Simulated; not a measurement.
# Simulated STM of Ga2S2, 2 layers, AA'

Aim: Tersoff-Hamann images and vacuum spectra of Ga2S2, 2 layers, AA'.

Method: plane-wave DFT, PBE-D4, built-in PAW, in the first sound run; inputs show where later runs differ.

## Step 1: The structure

The cell holds 8 atoms: 4 S and 4 Ga. Cell: a = 3.588 Å, b = 3.588 Å, c = 54.778 Å, α = 90.0°, β = 90.0°, γ = 120.0°. Vacuum lies along c.

## Step 2: Relaxation

The starting cell is a guess, so the in-plane lattice and the atoms are relaxed first, with the slab cut off from its images along the normal.

Contents of input.yaml:

```yaml
crystal:
  lattice:
    - [3.588, 0.0, 0.0]
    - [-1.794, 3.1072991488, 0.0]
    - [0.0, 0.0, 54.777503222]
  atoms:
    - { symbol: S, position: [0.3333333333, 0.6666666667, 0.3915841128] }
    - { symbol: Ga, position: [0.0, 0.0, 0.4098283873] }
    - { symbol: Ga, position: [0.0, 0.0, 0.4543722211] }
    - { symbol: S, position: [0.3333333333, 0.6666666667, 0.4726164956] }
    - { symbol: S, position: [0.0, 0.0, 0.5273835044] }
    - { symbol: Ga, position: [0.3333333333, 0.6666666667, 0.5456277789] }
    - { symbol: Ga, position: [0.3333333333, 0.6666666667, 0.5901716127] }
    - { symbol: S, position: [0.0, 0.0, 0.6084158872] }
  periodic: [true, true, false]
kpoints:
  mp_grid: { grid: [9, 9, 1] }
hamiltonian:
  xc: pbe
  dispersion: d4
scf:
  occupations: { method: fermi_dirac, width: 0.05 }
  convergence: { dr2_threshold: 1.0e-09 }
relax:
  f_tol: 0.015
  max_steps: 90
  cell: {}
output:
  write_potential: true
  write_density: true
  volumetric_format: npy
```

Run with:

```sh
$ dft run input.yaml --threads 4 --pin off --max-ram 6144MiB --backend cpu --events-out ev --progress --plain --runs-dir out
```

Numbers of over 12 decimals in the logs are rounded to 6 here.

Output:

```text
Warning: relax.cell: scf.convergence.dr2_threshold = 1e-9 eV is looser than the 1.67145417394e-10 eV advised for a relaxation that steers and ends on the stress (1e-10 eV for each atom of the cell: 8, times the square of relax.cell.stress_2d_tol = 0.05 N/m over 21.9 Å (the atoms' height at the walk's start and 5 Å past either face), 2.285e-2 GPa, over a crystal's default 0.05). What an SCF threshold leaves in a stress goes as its square root, and in the free energy as the threshold itself, and one threshold admits the most on a small cell: [figures from the program's tests cut] Set scf.convergence.dr2_threshold to 1.67145417394e-10 eV or tighter. [rest of the remark cut]
Engine: dft, aarch64-unknown-linux-gnu
Pseudopotentials: kind: paw
Pseudopotential: S, paw, valence charge 6, recommended cutoff 420 eV (normal), S.paw
Pseudopotential: Ga, paw, valence charge 13, recommended cutoff 420 eV (normal), Ga.paw
Functional definition: PBE
  parameter kappa = 0.804
  parameter beta = 0.066725
  exchange = pbe_x(kappa = kappa, mu = beta*pi^2/3)
  correlation = pbe_c(beta = beta)
Crystal: 8 atoms, lattice volume = 610.714 Å³
Basis set: ecut = 420 eV, 11709 PW (Γ), exchange–correlation on 48×48×750 points (8 copies of the dense FFT grid, shifted against one another)
Bands: 46, of which v1, the nominal top of the filled ones, is band 38 counted from 1 (37 counted from 0)
Symmetry: 12 space group operations
Space group: P-3m1 (ITA 164), of the structure as read, at distance tolerance 8.5e-5 Å
k-points: 12 of 81
Non-local potential: S, projectors of the file, l = 0: 2, l = 1: 2, l = 2: 2
Non-local potential: Ga, projectors of the file, l = 0: 2, l = 1: 2, l = 2: 3, l = 3: 1
PAW form: soft (Blöchl's): semilocal exchange-correlation on the pseudo side does not see the compensation charge
PAW one-centre angular grid: S, 110 points (default); XC on 64 Gauss nodes
PAW one-centre angular grid: Ga, 590 points (default); XC on 64 Gauss nodes
Initial density: superposition of atomic densities (neutral atoms: chi_scale 0, normalization atom), corrected by the library's trained network
Initial wavefunctions: pseudopotential atomic-orbital guess
Functional: x = pbe(κ = 0.804, μ = 0.219515), c = pbe(β = 0.066725)
SCF iter   1: F=—  HF=-18748.011143 eV  |F-HF|=—  |Δ(HF+E_count)|=         —  Δρ=1.04e-3  dr2=2.16e-2  ethr=1.77e-3  ⟨swp⟩=11.5  Hψ=3158  notcnv=0
preconditioner: auto → Resta (q_TF=auto, 1.928 Å⁻¹)  ε∞=1.8  [insulator: Δε(μ)=1.815 eV  Ē_g=14.332 eV  σ=0.050 eV  W_gap=1.00  n_scr=32 (ndim 8)  ℏωp=13.1 eV  f_vac=0.717  D(μ)=0.00/eV (n_scr^D=0)  ε∞_Penn≈1.8  vacuum switching on, ρ_ref=1.5e-2 e/Å³]
SCF iter   2: F=—  HF=-18748.010224 eV  |F-HF|=—  |Δ(HF+E_count)|=   9.19e-4  Δρ=6.43e-4  dr2=2.13e-2  ethr=2.84e-5  ⟨swp⟩=3.7  Hψ=1438  notcnv=0  defer=31
SCF iter   3: F=—  HF=-18748.007583 eV  |F-HF|=—  |Δ(HF+E_count)|=   2.64e-3  Δρ=3.15e-4  dr2=7.27e-4  ethr=2.81e-5  ⟨swp⟩=2.8  Hψ=680  notcnv=0  defer=31
SCF iter   4: F=—  HF=-18748.008264 eV  |F-HF|=—  |Δ(HF+E_count)|=   6.81e-4  Δρ=1.49e-4  dr2=1.57e-4  ethr=9.57e-7  ⟨swp⟩=3.2  Hψ=1156  notcnv=0  defer=31
SCF iter   5: F=—  HF=-18748.008495 eV  |F-HF|=—  |Δ(HF+E_count)|=   2.31e-4  Δρ=5.61e-5  dr2=1.34e-5  ethr=2.06e-7  ⟨swp⟩=3.2  Hψ=1286  notcnv=0  defer=31
SCF iter   6: F=—  HF=-18748.008620 eV  |F-HF|=—  |Δ(HF+E_count)|=   1.24e-4  Δρ=1.29e-5  dr2=1.07e-6  ethr=1.76e-8  ⟨swp⟩=2.6  Hψ=908  notcnv=0  defer=31
SCF iter   7: F=—  HF=-18748.008595 eV  |F-HF|=—  |Δ(HF+E_count)|=   2.45e-5  Δρ=4.65e-6  dr2=1.10e-7  ethr=1.41e-9  ⟨swp⟩=3.2  Hψ=1152  notcnv=0  defer=31
SCF iter   8: F=—  HF=-18748.008596 eV  |F-HF|=—  |Δ(HF+E_count)|=   4.29e-7  Δρ=1.72e-6  dr2=1.71e-8  ethr=1.45e-10  ⟨swp⟩=2.9  Hψ=1302  notcnv=0  defer=31
SCF iter   9: F=—  HF=-18748.008596 eV  |F-HF|=—  |Δ(HF+E_count)|=   6.47e-8  Δρ=5.11e-7  dr2=1.34e-9  ethr=2.26e-11  ⟨swp⟩=2.6  Hψ=1136  notcnv=0  defer=31
SCF iter  10: F=-18748.008596 eV  HF=-18748.008596 eV  |F-HF|=1.42e-9  |Δ(HF+E_count)|=   2.46e-9  Δρ=1.90e-7  dr2=1.42e-10  ethr=1.32e-12  ⟨swp⟩=10.8  Hψ=4395  notcnv=0
SCF 1 converged in 10 iterations: F = -18748.008596 eV  dr2 = 1.42e-10
  greatest PAW one-centre occupation: 0.994 electrons in one spin orbital (limit 2), on the Ga atom at site 6 (counted from 0), in its partial waves of l = 2
relax step   1: F+E_penalty+E_count = -18748.00859572 eV  Δ(F+E_penalty+E_count) = +0.000e0 eV  max|allowed force component| = 7.984e-1 eV/Å  Δτ_max = 0.0000 Å  P = +3.879 N/m  Ω = 610.714 Å³  fix = [c, alpha, beta]  reactions: c +0.000 N/m  (10 SCF iters, accepted)
Crystal: 8 atoms, lattice volume = 601.055 Å³
Basis set: ecut = 420 eV, 11589 PW (Γ), exchange–correlation on 48×48×750 points (8 copies of the dense FFT grid, shifted against one another)
Initial density: handed on by an earlier stage of this run
Initial wavefunctions: those handed on with the density
iter 1 solved again at ethr=1.59e-4 eV; its pass at ethr=3.10e-3 eV (dr2=1.21e-1 eV) is discarded
SCF iter   1: F=—  HF=-18748.157839 eV  |F-HF|=—  |Δ(HF+E_count)|=         —  Δρ=4.66e-3  dr2=1.10e-1  ethr=1.59e-4  ⟨swp⟩=2.3  Hψ=3670  notcnv=0
preconditioner: auto → Resta (q_TF=auto, 1.933 Å⁻¹)  ε∞=1.9  [insulator: Δε(μ)=2.067 eV  Ē_g=14.195 eV  σ=0.050 eV  W_gap=1.00  n_scr=32 (ndim 8)  ℏωp=13.2 eV  f_vac=0.711  D(μ)=0.00/eV (n_scr^D=0)  ε∞_Penn≈1.9  vacuum switching on, ρ_ref=1.5e-2 e/Å³]
SCF iter   2: F=—  HF=-18748.143744 eV  |F-HF|=—  |Δ(HF+E_count)|=   1.41e-2  Δρ=2.17e-3  dr2=3.81e-2  ethr=1.45e-4  ⟨swp⟩=4.3  Hψ=1114  notcnv=0
SCF iter   3: F=—  HF=-18748.141542 eV  |F-HF|=—  |Δ(HF+E_count)|=   2.20e-3  Δρ=1.52e-3  dr2=2.92e-2  ethr=5.02e-5  ⟨swp⟩=4.1  Hψ=1177  notcnv=0  defer=2
SCF iter   4: F=—  HF=-18748.138738 eV  |F-HF|=—  |Δ(HF+E_count)|=   2.80e-3  Δρ=4.15e-4  dr2=4.32e-3  ethr=3.85e-5  ⟨swp⟩=2.6  Hψ=818  notcnv=0  defer=29
SCF iter   5: F=—  HF=-18748.138301 eV  |F-HF|=—  |Δ(HF+E_count)|=   4.37e-4  Δρ=1.27e-4  dr2=8.76e-5  ethr=5.69e-6  ⟨swp⟩=2.3  Hψ=730  notcnv=0  defer=29
SCF iter   6: F=—  HF=-18748.138224 eV  |F-HF|=—  |Δ(HF+E_count)|=   7.65e-5  Δρ=5.08e-5  dr2=1.94e-5  ethr=1.15e-7  ⟨swp⟩=3.1  Hψ=1143  notcnv=0  defer=29
SCF iter   7: F=—  HF=-18748.138223 eV  |F-HF|=—  |Δ(HF+E_count)|=   1.32e-6  Δρ=1.43e-5  dr2=9.43e-7  ethr=2.55e-8  ⟨swp⟩=2.9  Hψ=1192  notcnv=0  defer=29
SCF iter   8: F=—  HF=-18748.138201 eV  |F-HF|=—  |Δ(HF+E_count)|=   2.19e-5  Δρ=5.67e-6  dr2=1.58e-7  ethr=1.24e-9  ⟨swp⟩=2.7  Hψ=1199  notcnv=0  defer=29
[...]
SCF iter   9: F=—  HF=-18748.139967 eV  |F-HF|=—  |Δ(HF+E_count)|=   9.82e-8  Δρ=2.22e-6  dr2=3.99e-8  ethr=2.99e-10  ⟨swp⟩=2.8  Hψ=977  notcnv=0  defer=35
SCF iter  10: F=—  HF=-18748.139967 eV  |F-HF|=—  |Δ(HF+E_count)|=   2.15e-8  Δρ=4.15e-7  dr2=1.05e-9  ethr=5.24e-11  ⟨swp⟩=3.1  Hψ=1053  notcnv=0  defer=35
SCF iter  11: F=-18748.139967 eV  HF=-18748.139967 eV  |F-HF|=7.28e-11  |Δ(HF+E_count)|=   1.32e-9  Δρ=1.72e-7  dr2=1.45e-10  ethr=1.32e-12  ⟨swp⟩=10.2  Hψ=4369  notcnv=0
SCF 3 converged in 11 iterations: F = -18748.139967 eV  dr2 = 1.45e-10
relax step   3: F+E_penalty+E_count = -18748.13996658 eV  Δ(F+E_penalty+E_count) = -1.765e-3 eV  max|allowed force component| = 6.991e-2 eV/Å  Δτ_max = 0.1339 Å  P = +0.191 N/m  Ω = 606.848 Å³  energy of the carried Pulay correction = +2.283e-4 eV  fix = [c, alpha, beta]  reactions: c +0.000 N/m  (11 SCF iters, accepted)
[...]
relax step   4: F+E_penalty+E_count = -18748.14567739 eV  Δ(F+E_penalty+E_count) = -5.711e-3 eV  max|allowed force component| = 4.591e-2 eV/Å  Δτ_max = 0.0751 Å  P = -0.154 N/m  Ω = 608.545 Å³  energy of the carried Pulay correction = +1.279e-4 eV  fix = [c, alpha, beta]  reactions: c -0.000 N/m  (10 SCF iters, accepted)
[...]
relax step   5: F+E_penalty+E_count = -18748.14639633 eV  Δ(F+E_penalty+E_count) = -7.189e-4 eV  max|allowed force component| = 2.095e-2 eV/Å  Δτ_max = 0.0242 Å  P = -0.016 N/m  Ω = 608.306 Å³  energy of the carried Pulay correction = +1.421e-4 eV  fix = [c, alpha, beta]  reactions: c -0.000 N/m  (9 SCF iters, accepted)
[...]
relax step   6: F+E_penalty+E_count = -18748.14646678 eV  Δ(F+E_penalty+E_count) = -7.045e-5 eV  max|allowed force component| = 2.582e-4 eV/Å  Δτ_max = 0.0019 Å  P = +0.004 N/m  Ω = 608.156 Å³  energy of the carried Pulay correction = +1.509e-4 eV  fix = [c, alpha, beta]  reactions: c +0.000 N/m  (7 SCF iters, accepted)
Initial wavefunctions: pseudopotential atomic-orbital guess (no wavefunctions were taken with the density)
iter 1 solved again at ethr=1.25e-7 eV; its pass at ethr=3.10e-3 eV (dr2=9.52e-5 eV) is discarded
SCF iter   1: F=—  HF=-18748.146357 eV  |F-HF|=—  |Δ(HF+E_count)|=         —  Δρ=2.37e-6  dr2=1.36e-8  ethr=1.25e-7  ⟨swp⟩=5.8  Hψ=5764  notcnv=0
eigensolver tolerance schedule: the retry pair's looser diagonalisation over-reported the residual by 6985.84 of it (diagonalisation noise at 0.39 of the residual, at the tolerance the schedule requests for it); recorded, not acted on — ethr = c·dr2/N_el stays at c = 1.0e-1
preconditioner: auto → Resta (q_TF=auto, 1.929 Å⁻¹)  ε∞=1.9  [insulator: Δε(μ)=2.074 eV  Ē_g=14.156 eV  σ=0.050 eV  W_gap=1.00  n_scr=32 (ndim 8)  ℏωp=13.1 eV  f_vac=0.711  D(μ)=0.00/eV (n_scr^D=0)  ε∞_Penn≈1.9  vacuum switching on, ρ_ref=1.5e-2 e/Å³]
SCF iter   2: F=—  HF=-18748.146327 eV  |F-HF|=—  |Δ(HF+E_count)|=   2.95e-5  Δρ=1.93e-6  dr2=1.09e-8  ethr=1.79e-11  ⟨swp⟩=4.7  Hψ=2036  notcnv=0
SCF iter   3: F=—  HF=-18748.146327 eV  |F-HF|=—  |Δ(HF+E_count)|=   3.91e-9  Δρ=4.82e-7  dr2=7.41e-9  ethr=1.44e-11  ⟨swp⟩=2.0  Hψ=1004  notcnv=0
SCF iter   4: F=—  HF=-18748.146327 eV  |F-HF|=—  |Δ(HF+E_count)|=  9.46e-11  Δρ=2.94e-7  dr2=4.78e-9  ethr=9.75e-12  ⟨swp⟩=3.2  Hψ=945  notcnv=0
SCF iter   5: F=-18748.146327 eV  HF=-18748.146327 eV  |F-HF|=6.69e-10  |Δ(HF+E_count)|=  5.31e-10  Δρ=8.13e-8  dr2=4.15e-11  ethr=1.32e-12  ⟨swp⟩=13.6  Hψ=4654  notcnv=0
SCF 7 converged in 5 iterations: F = -18748.146327 eV  dr2 = 4.15e-11
relax step   7: F+E_penalty+E_count = -18748.14632716 eV  Δ(F+E_penalty+E_count) = +1.396e-4 eV  max|allowed force component| = 2.429e-4 eV/Å  Δτ_max = 0.0000 Å  P = +0.002 N/m  Ω = 608.156 Å³  fix = [c, alpha, beta]  reactions: c +0.000 N/m  stress off target by 2.10e-3 N/m on what of the cell is left free  SCF on the basis re-selected at this cell (its energy is not comparable with the rows above)  (5 SCF iters)
basis re-selected at this cell: Δ(F+E_penalty+E_count) = +1.396e-4 eV, ΔP = -0.002 N/m vs the last step (what re-selecting the basis moved, of the pressure what is left beyond the Pulay correction that the steps carried, after the strain that the cell walked since its last selection, with what the two solves' SCF thresholds leave and, on support functions, any second-order correction that the steps lacked; it is no m [...]
WARN: The output density's exchange-correlation potential varies sharply where the density is thin. Do not read a vacuum level from v_tot or v_xc, or from such a field of the output density. On a cell that repeats whose density bears no net charge and no dipole along the vacuum's axis use v_es (v_loc + v_h of the components); under efield.dipole_correction with no amplitude use v_es + v_field, which holds any externa [...]
SCF converged after 5 iterations
Free energy (F): -18748.146327 eV
Harris-Foulkes:  -18748.146327 eV  (|F-HF|=6.69e-10)
Internal energy: -18748.146327 eV  (E = F + TS)
E sigma→0 (E₀):  -18748.146327 eV
Fermi energy:    -4.894421 eV
--- Per-component energies (eV) ---
  E_band       = -1219.831682
  E_kinetic    = 888.998438
  E_local      = -426818.745577  (includes V_loc(G=0)·N_el)
  E_nonlocal   = 1815.182966
  E_hartree    = 212571.373386
  E_xc         = -663.813610
  E_vxc        = -580.353912  (∫ρ·V_xc dr)
  E_paw        = -10358.386130  (= ΣΔE_a)
  E_vpaw       = -1667.660292  (= ΣTr[D̂ρ^β])
  E_aug_tail   = -0.000457  (compensation charges beyond the density's cutoff)
  E_ewald      = 203819.895886
  E_disp       = -2.651229  (pairwise vdW)
  E_smearing   = -0.000000  (= −TS)
  E_closure    = 0.000000  (closes the sum)
  Σ components = -18748.146327   (vs F -18748.146327, Δ=0.00e0)
--- Forces (eV/Å), atoms counted from 1 ---
  atom   1  S     -0.00000000    -0.00000000     0.00001752
  atom   2  Ga     0.00000000     0.00000000    -0.00024295
  atom   3  Ga     0.00000000     0.00000000     0.00006014
  atom   4  S      0.00000000    -0.00000000     0.00018951
  atom   5  S      0.00000000     0.00000000    -0.00018951
  atom   6  Ga     0.00000000    -0.00000000    -0.00006014
  atom   7  Ga     0.00000000    -0.00000000     0.00024295
  atom   8  S     -0.00000000     0.00000000    -0.00001752
  max |Σ_I F_I| component: 9.25e-18 eV/Å
--- 2D stress c σ (N/m, compression-positive) ---
        0.002100      -0.000000      -0.000000
       -0.000000       0.002100      -0.000000
       -0.000000      -0.000000       0.000000
  P = ½ c Tr σ = 0.0021 N/m
--- Band table (eV; the first three rows and the last of 12) ---
  k-point 0: bands = [... 34 lower, -6.9634, -6.9634, -6.7077, -5.9597, -3.7168, -3.3294, -2.6306, -2.5018, ... 4 higher]
  k-point 1: bands = [... 34 lower, -7.1760, -7.1311, -6.5138, -5.9358, -3.0702, -2.8153, -2.1290, -2.0032, ... 4 higher]
  k-point 2: bands = [... 34 lower, -7.5729, -7.5113, -6.4458, -6.1367, -2.9142, -2.7441, -2.5943, -2.5683, ... 4 higher]
  k-point 11: bands = [... 34 lower, -7.9468, -7.9468, -7.5343, -7.5343, -3.7078, -3.4170, -2.3525, -2.3525, ... 4 higher]
  ° read free of the cell's end (the report's vacuum.weakly_bound_levels)
--- Relaxed structure (6 steps of the walk, 6 accepted, 1 SCFs on fresh bases) ---
  F+E_penalty+E_count = -18748.14632716 eV   max|allowed force component| = 2.429e-4 eV/Å   (the final SCF, on the basis selected at the relaxed cell)
  cell:  # Å, volume = 608.1557 Å³
    - [3.580478, 0.0, 0]
    - [-1.790239, 3.100785, 0]
    - [0, 0, 54.777503222]
  atoms:
    - { symbol: S, position: [0.333333, 0.666667, 0.387908] }
    - { symbol: Ga, position: [9.251858539620042e-18, -5.0885221963063375e-17, 0.407883] }
    - { symbol: Ga, position: [9.251858539620048e-18, -5.088522196306336e-17, 0.452457] }
    - { symbol: S, position: [0.333333, 0.666667, 0.472327] }
    - { symbol: S, position: [9.251858539620023e-18, -5.088522196306341e-17, 0.527673] }
    - { symbol: Ga, position: [0.333333, 0.666667, 0.547543] }
    - { symbol: Ga, position: [0.333333, 0.666667, 0.592117] }
    - { symbol: S, position: [9.251858539620023e-18, -5.088522196306341e-17, 0.612092] }
```

The job ended after 36 s (4 threads of Arm Neoverse V2, shared host; peak memory 1.2 GiB).

Step by step:

```tsv
step	energy less that of the first step (eV)	largest force component (eV/Å)	volume (Å³)
1	0.0000	0.7984	610.71
2	-0.1296	0.1113	601.06
3	-0.1314	0.0699	606.85
4	-0.1371	0.0459	608.55
5	-0.1378	0.0209	608.31
6	-0.1379	0.0003	608.16
7*	-0.1377	0.0002	608.16
```

Relaxation steps marked * repeat the geometry before them on a plane-wave basis chosen anew for their cell, so energy and pressure can jump there.

Forces are held to the 12 operations that the run works with; a distortion that breaks them can't arise in this run.

```tsv
cell as run	before	after	change
a (Å)	3.588	3.580	-0.2 %
b (Å)	3.588	3.580	-0.2 %
```

The atoms that moved most (Å, along periodic axes as changes of fractional coordinates times the final cell, across vacuum about the mean position):

```tsv
atom	dx	dy	dz	length
S1	0.000	0.000	-0.201	0.201
S8	0.000	0.000	0.201	0.201
Ga7	0.000	0.000	0.107	0.107
Ga2	0.000	0.000	-0.107	0.107
Ga6	0.000	0.000	0.105	0.105
Ga3	0.000	0.000	-0.105	0.105
S5	0.000	0.000	0.016	0.016
S4	0.000	0.000	-0.016	0.016
```

Numbers from this step:

* gap on the k-mesh: 2.074 eV

The lattice constant a goes from 3.588 to 3.580 Å.

(Part 1 of 4 ends here.)

[Logs are printed without paths, hosts, clocks, repeated set-up lines and the standing remarks that a program may print on its own settings, such as how far it seeks lower states.]

[Hosts, paths, dates, database ids (printed as entryN), source tags and the programs' standing remarks are cut or masked in the printed files.]
